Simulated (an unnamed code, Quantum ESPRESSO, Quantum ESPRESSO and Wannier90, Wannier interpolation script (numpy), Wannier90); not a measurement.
# 1T MoBr2 monolayer: intrinsic Hall effects, part 2 of 2

How large a transverse current does the Berry curvature of 1T MoBr2 monolayer drive, and how does it follow the filling?

Quantum ESPRESSO and Wannier90; PBE, plane waves, spinors with spin–orbit coupling; Wannier interpolation.

So far. Step 11 (Sums over the zone): On the meshes from coarse to fine the spin Hall component z:xy at 100 K reads 0.122, 0.125 and 0.123 (hbar/e) e²/h. The value is small, and the last step changes it by about 0.002.

### 11. Sums over the zone (continued)

T = 100 K, mesh [164, 164, 1]. Spin Hall conductivity, z:xy against shift of the Fermi energy, zero at the neutral filling:

shift of the Fermi energy (eV), spin Hall conductivity, z:xy ((hbar/e) e²/h) and a bar from the least value:
```
    -1.50      0.276 ########################
    -1.40      0.115 ####################
    -1.35      0.009 ##################
    -1.25     -0.046 #################
    -1.20     -0.039 #################
    -1.10      0.002 ##################
    -1.00      0.000 ##################
    -0.95     -0.015 #################
    -0.85     -0.070 ################
    -0.75     -0.176 #############
    -0.70     -0.364 #########
    -0.60     -0.744 
    -0.55     -0.532 #####
    -0.45     -0.122 ###############
    -0.35     -0.005 #################
    -0.30     -0.037 #################
    -0.20      0.048 ###################
    -0.10      0.524 ##############################
    -0.05      0.297 #########################
     0.00      0.123 #####################
     0.05      0.038 ###################
     0.10     -0.011 #################
     0.20     -0.065 ################
     0.30     -0.104 ###############
     0.35     -0.121 ###############
     0.45     -0.131 ###############
     0.55     -0.028 #################
     0.60     -0.234 ############
     0.70     -0.581 ####
     0.75     -0.579 ####
     0.85     -0.735 
     0.95     -0.453 #######
     1.00     -0.267 ###########
     1.10     -0.086 ################
     1.20      0.143 #####################
     1.25      0.143 #####################
     1.35     -0.052 ################
     1.40     -0.170 ##############
     1.50     -0.086 ################
```

The orbital current is built from atom-centred L of all projected shells; its size, and at times its sign, hang on that choice and on the model.

T = 100 K, mesh [164, 164, 1]. Table of orbital Hall conductivity, z:xy by shift of the Fermi energy, zero at the neutral filling:

shift of the Fermi energy (eV), orbital Hall conductivity, z:xy ((hbar/e) e²/h) and a bar from the least value:
```
    -1.50      -0.77 ##################
    -1.40      -1.51 ############
    -1.35      -2.02 ########
    -1.25      -2.67 ###
    -1.20      -2.82 #
    -1.10      -3.00 
    -1.00      -2.69 ##
    -0.95      -2.50 ####
    -0.85      -2.14 #######
    -0.75      -1.35 #############
    -0.70      -1.67 ###########
    -0.60      -1.70 ##########
    -0.55      -1.31 #############
    -0.45      -0.51 ####################
    -0.35      -0.34 #####################
    -0.30      -0.40 #####################
    -0.20      -0.74 ##################
    -0.10      -0.98 ################
    -0.05      -1.81 ##########
     0.00      -2.24 ######
     0.05      -2.39 #####
     0.10      -2.40 #####
     0.20      -2.37 #####
     0.30      -2.31 ######
     0.35      -2.28 ######
     0.45      -2.33 #####
     0.55      -2.40 #####
     0.60      -1.87 #########
     0.70      -1.77 ##########
     0.75      -1.25 ##############
     0.85      -0.64 ###################
     0.95      -0.67 ###################
     1.00      -0.56 ###################
     1.10      -1.08 ###############
     1.20      -0.43 #####################
     1.25      -0.10 #######################
     1.35       0.75 ##############################
     1.40       0.75 ##############################
     1.50       0.09 #########################
```

Sign(Ω) log10(1 + |Ω|/Å²), Ω along z of the filled states over k along [1.0, 0.0, 0.0] and k along [0.0, 1.0, 0.0].

Values, 12 rows by 16 columns, each cell a mean:
```
 0.02  0.02  0.02 -0.05 -0.20 -0.01  0.02  0.02  0.02  0.02  0.02  0.01 -0.01  0.02  0.02  0.02
 0.02  0.02  0.02  0.01 -0.48 -0.50  0.02  0.02  0.02  0.02  0.02  0.03 -0.01  0.00  0.03  0.02
-0.04  0.00  0.02  0.01 -0.02 -0.23 -0.11  0.01  0.01  0.02  0.00 -0.04 -0.01 -0.01 -0.01  0.00
-0.11 -0.56 -0.42 -0.06 -0.01 -0.09  0.09 -0.02  0.00 -0.05 -0.52 -0.54 -0.05  0.02  0.03  0.01
 0.02 -0.02 -0.17 -0.21 -0.02  0.15  0.50  0.40  0.19  0.00 -0.23 -0.13  0.01  0.02  0.02  0.02
 0.02  0.02  0.02  0.00 -0.05  0.21  0.55  0.35  0.43  0.44 -0.08  0.00  0.01  0.02  0.02  0.02
 0.02  0.02  0.02  0.01  0.00 -0.08  0.44  0.43  0.35  0.55  0.21 -0.05  0.00  0.02  0.02  0.02
 0.02  0.02  0.02  0.01 -0.13 -0.23  0.00  0.19  0.40  0.50  0.15 -0.02 -0.21 -0.17 -0.02  0.02
 0.01  0.03  0.02 -0.05 -0.54 -0.52 -0.05  0.00 -0.02  0.09 -0.09 -0.01 -0.06 -0.42 -0.56 -0.11
 0.00 -0.01 -0.01 -0.01 -0.04  0.00  0.02  0.01  0.01 -0.11 -0.23 -0.02  0.01  0.02  0.00 -0.04
 0.02  0.03  0.00 -0.01  0.03  0.02  0.02  0.02  0.02  0.02 -0.50 -0.48  0.01  0.02  0.02  0.02
 0.02  0.02  0.02 -0.01  0.01  0.02  0.02  0.02  0.02  0.02 -0.01 -0.20 -0.05  0.02  0.02  0.02
```
Columns: k along [1.0, 0.0, 0.0] from -0.5 to 0.5; rows upwards: k along [0.0, 1.0, 0.0] from -0.5 to 0.5.

### 12. Size in conductance quanta

The log gives 72.0 S/cm for a cell 16.16 Å high. A sheet's conductance is that value times the height: 72.0 S/cm × 16.16×10⁻⁸ cm = 1.164×10⁻⁵ S. One quantum is e²/h = 3.874×10⁻⁵ S, so the sheet carries 0.301 e²/h, whatever the vacuum.

### 13. Outcome

* state: ferromagnetic
* anomalous Hall conductivity at 100 K, σ_xy: 0.301 e²/h
* anomalous Nernst conductivity at 100 K, α_xy: 0.48 nA/K
* spin Hall conductivity z:xy (spin:current,field) at 100 K: 0.123 (hbar/e) e²/h
* Wannier functions: 28, miss along the path 17 meV r.m.s. near the Fermi energy

At 100 K the intrinsic Hall conductivity of the sheet is 0.301 e²/h. The spin Hall conductivity z:xy is 0.123 (hbar/e) e²/h. A shift of the Fermi energy by ±0.1 eV moves the largest component between 0.015 and 1.26 e²/h, so doping, disorder or another functional can change it much. The curvature on the map reaches about 100 Å². In the results only the spin Hall component with the spin along the moments is given; where spin–orbit splittings are small, it also hangs on the damping of close pairs (0.02 eV here). Only the intrinsic part is computed; wherever there are carriers, scattering adds side-jump and skew parts of either sign. The typed magnetic state was kept; it was not shown to be the lowest, and a real sample may order otherwise. Without a Hubbard U, semilocal functionals describe the d shells of such compounds poorly.

Measured cost of this study's runs, whether or not they are used above (MoBr2, 3 atoms), on shared hosts:

| program | run | level | k-mesh | cutoff | hardware | runs | wall time |
| --- | --- | --- | --- | --- | --- | --- | --- |
| unnamed code | cell relaxation | PBE, spin-polarised | 5×5×1 | 420 eV | 4 threads of Arm Neoverse V2 | 1 | 3.7 s |
| unnamed code | cell relaxation | PBE, spin-polarised | 7×7×1 | 420 eV | 4 threads of Arm Neoverse V2 | 1 | 3.6 s |
| Wannier interpolation script | sums over meshes up to 164×164×1 | PBE, spin-orbit | 4×4×1 | 925.2 eV | 4 threads of Arm Neoverse V2 | 1 | 5 s |

Each time is that of one step. Some steps read the files of earlier runs, which need not all be listed here.

[Logs and program files are shortened in this print: banners, set-up blocks, solver, clock and traceback lines can be left out without a mark of their own.]

[Logs are printed without paths, hosts, clocks, repeated set-up lines and the standing remarks that a program may print on its own settings, such as how far it seeks lower states.]

[Hosts, paths, dates, database ids (printed as entryN), source tags and the programs' standing remarks are cut or masked in the printed files.]

[Where a cell is said to come from a database of computed structures, the database is the Materials Project.]

[Lattice constants of own cells that a recipe calls measured were typed without a cited source.]

[This study's Quantum ESPRESSO runs used version 7.5.]
